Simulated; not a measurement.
## What ZnBr2 (model cell, started as fluorite) distorts into

Aim: this structure of ZnBr2 (model cell, started as fluorite) is to be tested for unstable modes, and one is followed downhill.

Program: an electronic-structure code. Level of theory: DFT PBE, scalar-relativistic, plane waves, PAW. Results are calculated unless marked as measured.

The structure was built from a prototype and need not be the compound's stable phase.

## Step 1: The starting structure

It takes space group Fm-3m (No. 225, cubic). The conventional cell has a = 6.759 Å, b = 6.759 Å, c = 6.759 Å, α = 90.00°, β = 90.00°, γ = 90.00°. Zn has 8 Br at 2.93 Å nearest. Nearest to Br lie 4 Zn at 2.93 Å. Farther neighbours and most contacts between anions are not listed.

Structure file:

```cif
data_structure
_symmetry_space_group_name_H-M 'Fm-3m'
_symmetry_Int_Tables_number 225
_cell_length_a 6.7592
_cell_length_b 6.7592
_cell_length_c 6.7592
_cell_angle_alpha 90.000
_cell_angle_beta 90.000
_cell_angle_gamma 90.000
_cell_volume 308.80
loop_
_atom_site_label
_atom_site_type_symbol
_atom_site_symmetry_multiplicity
_atom_site_Wyckoff_symbol
_atom_site_fract_x
_atom_site_fract_y
_atom_site_fract_z
_atom_site_occupancy
Zn1 Zn 4 a 0.00000 0.00000 0.00000 1
Br1 Br 8 c 0.25000 0.75000 0.75000 1
```

## Step 2: Response at finite wavevector

The cell comes from relaxations at this level that are not shown. Stability and thermal properties need the whole zone. Linear response on a 4×4×4 q mesh gives force constants as far as a supercell of that size would.

Contents of input.yaml:

```yaml
crystal:
  lattice:
    - [0.0, 3.3795944812, 3.3795944812]
    - [3.3795944812, 0.0, 3.3795944812]
    - [3.3795944812, 3.3795944812, 0.0]
  atoms:
    - { symbol: Zn, position: [0.0, 0.0, 0.0] }
    - { symbol: Br, position: [0.25, 0.25, 0.25] }
    - { symbol: Br, position: [0.75, 0.75, 0.75] }
kpoints:
  mp_grid: { grid: [12, 12, 12] }
hamiltonian:
  xc: pbe
scf:
  occupations: { method: methfessel_paxton, width: 0.15 }
output:
  eigenvalues: true
phonons:
  method: dfpt
  qmesh: [4, 4, 4]
  temperatures: { t_max: 1000, t_step: 50 }
  qpath:
    path:
      - [[0.0, 0.0, 0.0], [0.5, 0.0, 0.5], [0.625, 0.25, 0.625]]
      - [[0.375, 0.375, 0.75], [0.0, 0.0, 0.0], [0.5, 0.5, 0.5], [0.5, 0.25, 0.75], [0.5, 0.0, 0.5]]
    npoints: 10
```

Launch:

```bash
> dft run input.yaml --threads 4 --pin off --max-ram 7168MiB --backend cpu --events-out ev --progress --plain --runs-dir out
```

Numbers of over 12 decimals in the logs are rounded to 6 here.

The program printed:

```text
Warning: phonons: the dynamical matrix that this run interpolates holds no multipole term above the dipole-dipole one, and a site of this crystal is no centre of inversion, so its interpolated transverse optical and acoustic branches and sound speeds can stay off near Gamma, and the density of states and the thermodynamics with them. What a run solves at a wave vector of phonons.qpoints, Gamma apart, where the deck admits one, is free of this, and under fd what a larger phonons.supercell samples
Engine: dft, aarch64-unknown-linux-gnu
Pseudopotentials: kind: paw
Pseudopotential: Zn, paw, valence charge 12, recommended cutoff 420 eV (normal), Zn.paw
Pseudopotential: Br, paw, valence charge 7, recommended cutoff 420 eV (normal), Br.paw
Functional definition: PBE
  parameter kappa = 0.804
  parameter beta = 0.066725
  exchange = pbe_x(kappa = kappa, mu = beta*pi^2/3)
  correlation = pbe_c(beta = beta)
Crystal: 3 atoms, lattice volume = 77.201 Å³
Basis set: ecut = 420 eV, 1459 PW (Γ), exchange–correlation on 64×64×64 points (8 copies of the dense FFT grid, shifted against one another)
Bands: 17, of which v1, the nominal top of the filled ones, is band 13 counted from 1 (12 counted from 0)
Symmetry: 48 space group operations
k-points: 72 of 1728
Non-local potential: Zn, projectors of the file, l = 0: 2, l = 1: 2, l = 2: 3, l = 3: 1
Non-local potential: Br, projectors of the file, l = 0: 2, l = 1: 2, l = 2: 2
PAW form: soft (Blöchl's): semilocal exchange-correlation on the pseudo side does not see the compensation charge
PAW one-centre angular grid: Zn, 590 points (default); XC on 64 Gauss nodes
PAW one-centre angular grid: Br, 110 points (default); XC on 64 Gauss nodes
Initial density: superposition of atomic densities (neutral atoms: chi_scale 0, normalization atom), corrected by the library's trained network
Initial wavefunctions: pseudopotential atomic-orbital guess
Functional: x = pbe(κ = 0.804, μ = 0.219515), c = pbe(β = 0.066725)
SCF iter   1: F=—  HF=-8886.328474 eV  |F-HF|=—  |Δ(HF+E_count)|=         —  Δρ=2.70e-3  dr2=4.55e-3  ethr=1.77e-3  ⟨swp⟩=5.6  Hψ=6353  notcnv=0
preconditioner: auto → none  [insulator: Δε(μ)=0.154 eV  Ē_g=10.843 eV  σ=0.150 eV  W_gap=0.64  n_scr=14 (ndim 8)  ℏωp=21.5 eV  f_vac=0.061  D(μ)=0.24/eV (n_scr^D=0)  ε∞_Penn≈4.9]
SCF iter   2: F=—  HF=-8886.327175 eV  |F-HF|=—  |Δ(HF+E_count)|=   1.30e-3  S|Δr|=    0.00e0  Δρ=6.08e-4  dr2=3.88e-4  ethr=1.75e-5  ⟨swp⟩=2.2  Hψ=2788  notcnv=0
SCF iter   3: F=—  HF=-8886.327063 eV  |F-HF|=—  |Δ(HF+E_count)|=   1.13e-4  S|Δr|=    0.00e0  Δρ=2.76e-4  dr2=5.30e-5  ethr=1.49e-6  ⟨swp⟩=2.6  Hψ=2360  notcnv=0
SCF iter   4: F=—  HF=-8886.327137 eV  |F-HF|=—  |Δ(HF+E_count)|=   7.46e-5  S|Δr|=    0.00e0  Δρ=1.70e-4  dr2=3.53e-5  ethr=2.04e-7  ⟨swp⟩=2.0  Hψ=2027  notcnv=0
SCF iter   5: F=—  HF=-8886.327126 eV  |F-HF|=—  |Δ(HF+E_count)|=   1.18e-5  S|Δr|=    0.00e0  Δρ=5.36e-5  dr2=2.52e-6  ethr=1.36e-7  ⟨swp⟩=2.7  Hψ=2022  notcnv=0
SCF iter   6: F=—  HF=-8886.327126 eV  |F-HF|=—  |Δ(HF+E_count)|=   7.57e-7  S|Δr|=    0.00e0  Δρ=1.13e-5  dr2=1.88e-7  ethr=9.69e-9  ⟨swp⟩=2.3  Hψ=2125  notcnv=0
SCF iter   7: F=—  HF=-8886.327126 eV  |F-HF|=—  |Δ(HF+E_count)|=   2.50e-8  S|Δr|=    0.00e0  Δρ=6.66e-6  dr2=5.49e-8  ethr=7.22e-10  ⟨swp⟩=2.7  Hψ=1962  notcnv=0
SCF iter   8: F=—  HF=-8886.327126 eV  |F-HF|=—  |Δ(HF+E_count)|=   1.39e-8  S|Δr|=    0.00e0  Δρ=1.22e-6  dr2=1.72e-9  ethr=2.11e-10  ⟨swp⟩=2.8  Hψ=2136  notcnv=0
SCF iter   9: F=—  HF=-8886.327126 eV  |F-HF|=—  |Δ(HF+E_count)|=  5.06e-10  S|Δr|=    0.00e0  Δρ=1.91e-7  dr2=4.27e-11  ethr=6.63e-12  ⟨swp⟩=2.4  Hψ=2151  notcnv=0
SCF iter  10: F=-8886.327126 eV  HF=-8886.327126 eV  |F-HF|=0.00e0  |Δ(HF+E_count)|=  1.27e-11  S|Δr|=    0.00e0  Δρ=4.85e-9  dr2=2.11e-14  ethr=1.00e-12  ⟨swp⟩=6.3  Hψ=6199  notcnv=0
SCF 1 converged in 10 iterations: F = -8886.327126 eV  dr2 = 2.11e-14
  greatest PAW one-centre occupation: 0.989 electrons in one spin orbital (limit 2), on the Zn atom at site 0 (counted from 0), in its partial waves of l = 2
Initial density: read from a saved state, or passed on in memory by an earlier SCF of this step, an earlier step, the calling program or the single point that the run made first
iter 1 solved again at ethr=2.07e-6 eV; its pass at ethr=3.10e-3 eV (dr2=5.38e-4 eV) is discarded
SCF iter   1: F=—  HF=-8886.327126 eV  |F-HF|=—  |Δ(HF+E_count)|=         —  Δρ=2.90e-6  dr2=2.17e-9  ethr=2.07e-6  ⟨swp⟩=3.2  Hψ=9757  notcnv=0
eigensolver tolerance schedule: the retry pair's looser diagonalisation over-reported the residual by 247718.37 of it (diagonalisation noise at an unbounded share of the residual, at the tolerance the schedule requests for it); recorded, not acted on — ethr = c·dr2/N_el stays at c = 1.0e-1
preconditioner: auto → none  [insulator: Δε(μ)=0.138 eV  Ē_g=10.819 eV  σ=0.150 eV  W_gap=0.61  n_scr=14 (ndim 8)  ℏωp=21.5 eV  f_vac=0.063  D(μ)=0.26/eV (n_scr^D=0)  ε∞_Penn≈5.0]
SCF iter   2: F=—  HF=-8886.327126 eV  |F-HF|=—  |Δ(HF+E_count)|=   1.50e-7  S|Δr|=    0.00e0  Δρ=2.89e-6  dr2=3.32e-9  ethr=8.36e-12  ⟨swp⟩=4.6  Hψ=4220  notcnv=0
SCF iter   3: F=—  HF=-8886.327126 eV  |F-HF|=—  |Δ(HF+E_count)|=   1.74e-9  S|Δr|=    0.00e0  Δρ=1.28e-6  dr2=4.56e-10  ethr=8.36e-12  ⟨swp⟩=2.0  Hψ=1600  notcnv=0
SCF iter   4: F=—  HF=-8886.327126 eV  |F-HF|=—  |Δ(HF+E_count)|=  1.29e-10  S|Δr|=    0.00e0  Δρ=8.13e-7  dr2=1.72e-10  ethr=1.75e-12  ⟨swp⟩=2.0  Hψ=1584  notcnv=0
SCF iter   5: F=—  HF=-8886.327126 eV  |F-HF|=—  |Δ(HF+E_count)|=  2.18e-11  S|Δr|=    0.00e0  Δρ=6.25e-7  dr2=1.00e-10  ethr=1.00e-12  ⟨swp⟩=1.0  Hψ=1224  notcnv=0
SCF iter   6: F=—  HF=-8886.327126 eV  |F-HF|=—  |Δ(HF+E_count)|=  1.27e-11  S|Δr|=    0.00e0  Δρ=3.82e-7  dr2=3.79e-11  ethr=1.00e-12  ⟨swp⟩=1.0  Hψ=1224  notcnv=0
SCF iter   7: F=—  HF=-8886.327126 eV  |F-HF|=—  |Δ(HF+E_count)|=  9.09e-12  S|Δr|=    0.00e0  Δρ=2.23e-7  dr2=1.28e-11  ethr=1.00e-12  ⟨swp⟩=1.0  Hψ=1224  notcnv=0
SCF iter   8: F=-8886.327126 eV  HF=-8886.327126 eV  |F-HF|=0.00e0  |Δ(HF+E_count)|=  3.64e-12  S|Δr|=    0.00e0  Δρ=8.44e-8  dr2=1.87e-12  ethr=1.00e-12  ⟨swp⟩=2.6  Hψ=2428  notcnv=0
SCF 2 converged in 8 iterations: F = -8886.327126 eV  dr2 = 1.87e-12
phonons: the bands overlap, so this run is a metal and interpolates without the dipole-dipole term. If the crystal is really an insulator or semiconductor, its LO-TO splitting is missing
NSCF: frozen V_eff on 72 k-points
NSCF: frozen V_eff on 163 k-points
DFPT response loops at q = (0, 0, 0) (fractional): preconditioner auto → Kerker (q_TF=auto, 2.276 Å⁻¹) (partly filled bands, converged f_vac=0.063); β = 1.00, the filter's whole step (`scf.mixing.beta` (0.50) is not read by the response loops under this deck's `scf.mixing.preconditioner`; to damp them name `kerker` or `kerker_dos`, under which they read `scf.mixing.beta`, and type it under 1.00, their step now; both keys bind the ground state too); Broyden in place of MSR1
NSCF: frozen V_eff on 1872 k-points
DFPT response loops at q = (0, 0, 0.25) (fractional): mixed as the last ones told, above
NSCF: frozen V_eff on 952 k-points
DFPT response loops at q = (0, 0, -0.5) (fractional): mixed as the last ones told, above
NSCF: frozen V_eff on 1020 k-points
DFPT response loops at q = (0, 0.25, 0.25) (fractional): mixed as the last ones told, above
NSCF: frozen V_eff on 3456 k-points
DFPT response loops at q = (0, 0.25, -0.5) (fractional): mixed as the last ones told, above
NSCF: frozen V_eff on 1872 k-points
DFPT response loops at q = (0, 0.25, -0.25) (fractional): mixed as the last ones told, above
NSCF: frozen V_eff on 560 k-points
DFPT response loops at q = (0, -0.5, -0.5) (fractional): mixed as the last ones told, above
NSCF: frozen V_eff on 1020 k-points
DFPT response loops at q = (0.25, -0.5, -0.25) (fractional): mixed as the last ones told, above
SCF converged after 10 iterations
Stability not checked: this state was not tested for a lower state beside it, because cold or Methfessel-Paxton smearing, or corrected tetrahedra, fill the levels in a way that the test cannot read (fill_not_monotonic; see scf.lower_state_search)
Free energy (F): -8886.327126 eV
Harris-Foulkes:  -8886.327126 eV  (|F-HF|=0.00e0)
Internal energy: -8886.329166 eV  (E = F + TS)
E sigma→0 (E₀):  -8886.327636 eV
Entropy (-TS):   0.002040 eV (0.680 meV/atom)
Fermi energy:    4.538012 eV
--- Per-component energies (eV) ---
  E_band       = -34.614659
  E_kinetic    = 395.634556
  E_local      = -2434.370275  (includes V_loc(G=0)·N_el)
  E_nonlocal   = 760.681983
  E_hartree    = 964.544798
  E_xc         = -662.481503
  E_vxc        = -254.369739  (∫ρ·V_xc dr)
  E_paw        = -6327.698831  (= ΣΔE_a)
  E_vpaw       = -431.280369  (= ΣTr[D̂ρ^β])
  E_aug_tail   = -0.000411  (compensation charges beyond the density's cutoff)
  E_ewald      = -1582.639484
  E_smearing   = 0.002040  (= −TS)
  E_closure    = -0.000000  (closes the sum)
  Σ components = -8886.327126   (vs F -8886.327126, Δ=0.00e0)
--- Band table (eV; the first three rows and the last of 72) ---
  k-point 0: bands = [... 9 lower, 1.8792, 3.4241, 3.4241, 3.4241, 4.0783, 8.7182, 8.7182, 8.7182]
  k-point 1: bands = [... 9 lower, 1.8765, 2.9364, 3.3690, 3.3690, 4.6535, 8.7646, 8.8171, 8.8171]
  k-point 2: bands = [... 9 lower, 1.8730, 2.4386, 3.2188, 3.2188, 5.4155, 8.9890, 9.1043, 9.1043]
  k-point 71: bands = [... 9 lower, 2.0945, 2.0945, 4.3309, 4.3703, 6.2067, 10.3599, 11.0918, 11.0918]
--- Phonons (Γ-DFPT): 2 representative perturbations + reference (Σ response iterations 7) ---
  ASR residual: 1.969e-5 → 0.000e0 eV/Å²; symmetrization residual: 9.958e-7 eV/Å²
  ASR residual per site (eV/Å²): 9.95e-6 1.97e-5 1.97e-5
  Γ frequencies (cm⁻¹): -76.51 -76.51 -76.51 0.00 0.00 0.00 112.21 112.21 112.21
--- Phonons (arbitrary-q DFPT): 8 irreducible q on the 4×4×4 mesh ---
  q = [0.0000, 0.0000, 0.0000] (star 1, of the zone-centre solve; hermiticity 9.49e-7, symmetrization 5.50e-12): -76.51 -76.51 -76.51 -0.00 0.00 0.00 112.21 112.21 112.21
  q = [0.0000, 0.0000, 0.2500] (star 8, 2 solved perturbations on 936 of 1728 k-point pairs; hermiticity 7.46e-7, symmetrization 1.35e-7): -77.67 -77.67 -30.36 51.27 51.27 107.03 109.11 109.11 124.42
  q = [0.0000, 0.0000, -0.5000] (star 4, 2 solved perturbations on 476 of 1728 k-point pairs; hermiticity 8.58e-6, symmetrization 7.58e-6): -81.21 -81.21 -47.75 85.35 85.35 96.51 96.51 103.53 120.09
  q = [0.0000, 0.2500, 0.2500] (star 6, 4 solved perturbations in 1608 linear systems a pass and spin channel, the states on 510 of 1728 k-point pairs; hermiticity 1.67e-6, symmetrization 2.30e-8): -88.83 -88.83 -59.88 -59.88 -33.30 97.16 130.69 132.18 132.18
  q = [0.0000, 0.2500, -0.5000] (star 24, 4 solved perturbations in 5328 linear systems a pass and spin channel, the states on 1728 of 1728 k-point pairs; hermiticity 4.71e-7, symmetrization 3.34e-9): -105.25 -83.98 -82.90 -58.02 -53.37 94.36 132.05 134.48 147.85
  q = [0.0000, 0.2500, -0.2500] (star 12, 4 solved perturbations in 2892 linear systems a pass and spin channel, the states on 936 of 1728 k-point pairs; hermiticity 1.28e-6, symmetrization 8.17e-7): -101.10 -76.81 -76.60 33.73 57.85 86.51 108.12 122.12 145.54
  q = [0.0000, -0.5000, -0.5000] (star 3, 4 solved perturbations in 886 linear systems a pass and spin channel, the states on 280 of 1728 k-point pairs; hermiticity 1.97e-7, symmetrization 1.14e-7): -145.49 -104.28 -104.28 -80.97 -80.97 124.75 144.43 144.43 160.93
  q = [0.2500, -0.5000, -0.2500] (star 6, 4 solved perturbations in 1544 linear systems a pass and spin channel, the states on 510 of 1728 k-point pairs; hermiticity 1.88e-6, symmetrization 9.39e-7): -127.31 -119.69 -79.13 -43.41 -43.41 103.08 103.08 152.87 155.19
  sum rule: each row above includes the acoustic sum rule's correction from the zone centre's row sums; it moved no ω² by more than (0.26 cm⁻¹)²
  mesh force constants: q→R imaginary residual 2.03e-17; ASR residual 1.969e-5 → 0.000e0 eV/Å²; symmetrization residual 1.776e-15 eV/Å²
  interpolated dispersion: 62 rows × 9 modes
  density of states and harmonic sums: on the 16×16×16 q-mesh, interpolated from the force constants of a 4×4×4 supercell (no non-analytic term)
  largest difference from the sums on the solved wave vectors: F 2.55e-2 eV, S 2.97e-5 and C_V 5.79e-6 eV/K
  zero-point energy: 0.032463 eV/cell   skipped modes (ω ≤ 0): 608, of them read as no rigid motion or as one in doubt: 605 (4.216e0 modes/cell left out, lowest -145.49 cm⁻¹)   left out of the sums: 4.69e-1 of the cell's modes: C_V's classical limit lies that fraction below 3 k_B per atom; for a crystal, a wire or a layer, F and S can be off by more, and a phonons.interpolated_qmesh denser along its periods is the remedy for the sampling
```

Elapsed: 9.3 min, on 4 threads of Arm Neoverse V2, shared host; peak memory 4 GiB.

This step gave:

- volume per atom: 25.73 Å³
- gap on the k-mesh: 0 eV
- sum-rule residual before enforcement: 1.97e-5 eV/Å²
- lowest frequency on the path: -145.5 cm⁻¹
- point group: m-3m
- highest frequency on the path or at a solved wavevector: 160.9 cm⁻¹
- highest optical mode at the zone centre (no LO-TO term): 112.2 cm⁻¹
- lowest optical zone-centre mode: -76.51 cm⁻¹
- lowest mode on the q mesh (acoustic modes at Γ apart): -145.5 cm⁻¹

Frequencies (cm⁻¹) solved at each irreducible wavevector; negative means imaginary. Frequencies by wavevector, by row:

```
q in reciprocal lattice units  star  mode 1  mode 2  mode 3  mode 4  mode 5  mode 6  mode 7  mode 8  mode 9
                        0 0 0     1   -76.5   -76.5   -76.5       0       0       0   112.2   112.2   112.2
                     0 0 0.25     8   -77.7   -77.7   -30.4    51.3    51.3     107   109.1   109.1   124.4
                     0 0 -0.5     4   -81.2   -81.2   -47.8    85.3    85.3    96.5    96.5   103.5   120.1
                  0 0.25 0.25     6   -88.8   -88.8   -59.9   -59.9   -33.3    97.2   130.7   132.2   132.2
                  0 0.25 -0.5    24  -105.2     -84   -82.9     -58   -53.4    94.4   132.1   134.5   147.8
                 0 0.25 -0.25    12  -101.1   -76.8   -76.6    33.7    57.9    86.5   108.1   122.1   145.5
                  0 -0.5 -0.5     3  -145.5  -104.3  -104.3     -81     -81   124.8   144.4   144.4   160.9
              0.25 -0.5 -0.25     6  -127.3  -119.7   -79.1   -43.4   -43.4   103.1   103.1   152.9   155.2
```

Interpolated from a 4×4×4 q mesh. Phonon branches along the path, in cm⁻¹:

```
    point  branch 1  branch 2  branch 3  branch 4  branch 5  branch 6  branch 7  branch 8  branch 9
        Γ       -76       -76       -76         0         0         0       112       112       112
  halfway       -89       -89       -60       -60       -33        97       131       132       132
        X      -146      -104      -104       -81       -81       125       144       144       161
  halfway      -142       -99       -97       -80       -76       115       142       143       160
        U      -131       -89       -78       -75       -62        95       135       137       158
jump to K      -131       -89       -78       -75       -62        95       135       137       158
  halfway       -85       -76       -66        44        84        87        96       120       138
        Γ       -76       -76       -76         0         0         0       112       112       112
  halfway       -78       -78       -30        51        51       107       109       109       124
        L       -81       -81       -48        85        85        96        96       104       120
  halfway       -93       -93       -79       -34        -7        99       106       140       142
        W      -127      -120       -79       -43       -43       103       103       153       155
  halfway      -139      -109       -80       -76       -69       108       132       148       160
        X      -146      -104      -104       -81       -81       125       144       144       161
```

The phonon branches as a text plot (rows in cm⁻¹):

```
    155 |        ************                           *********
    142 |       ***********  ****                    ****     ***
    129 |    ***    ***   ***    ***        ****   ***       *  *
    116 |******  ***   *    ******  ********    ****        * **
    103 | **   **       **     * ****       ******************
     91 |   *             ** *******       *     ****
     78 |   ***             *   *              ** *
     65 |   *                  * *        *  **    *
     52 |  * **              **   **        *       *
     40 |                      ***  *      *        **
     27 | *                  **   **      *
     14 |  *                        **  **           *
      1 |*                            **
    -11 | *                 *        *  *             *
    -24 |  *                              ***          *
    -37 |   *  *            *       *    *   ***      **** *
    -50 |    **            *      **            ***     *****
    -63 | *    **        **     **   *  *          **       **
    -75 |****   *************************************************
    -88 |    ****       *****  **                  ****       *
   -101 |        ********    **                        *      ***
   -114 |                   *                           ******
   -126 |         **      **                             ***
   -139 |           ******                                  *****
         Γ           X  U|K            Γ         L        W     X
```

Symmetry leaves 8 wavevectors to solve. The lowest mode among them, the acoustic zeros apart, lies at q = (0, -0.5, -0.5) and is imaginary, 145.5i cm⁻¹, so the energy falls along it.

[end of part 1 of 4]

[Logs are printed without paths, hosts, clocks, repeated set-up lines and the standing remarks that a program may print on its own settings, such as how far it seeks lower states.]

[Hosts, paths, dates, database ids (printed as entryN), source tags and the programs' standing remarks are cut or masked in the printed files.]
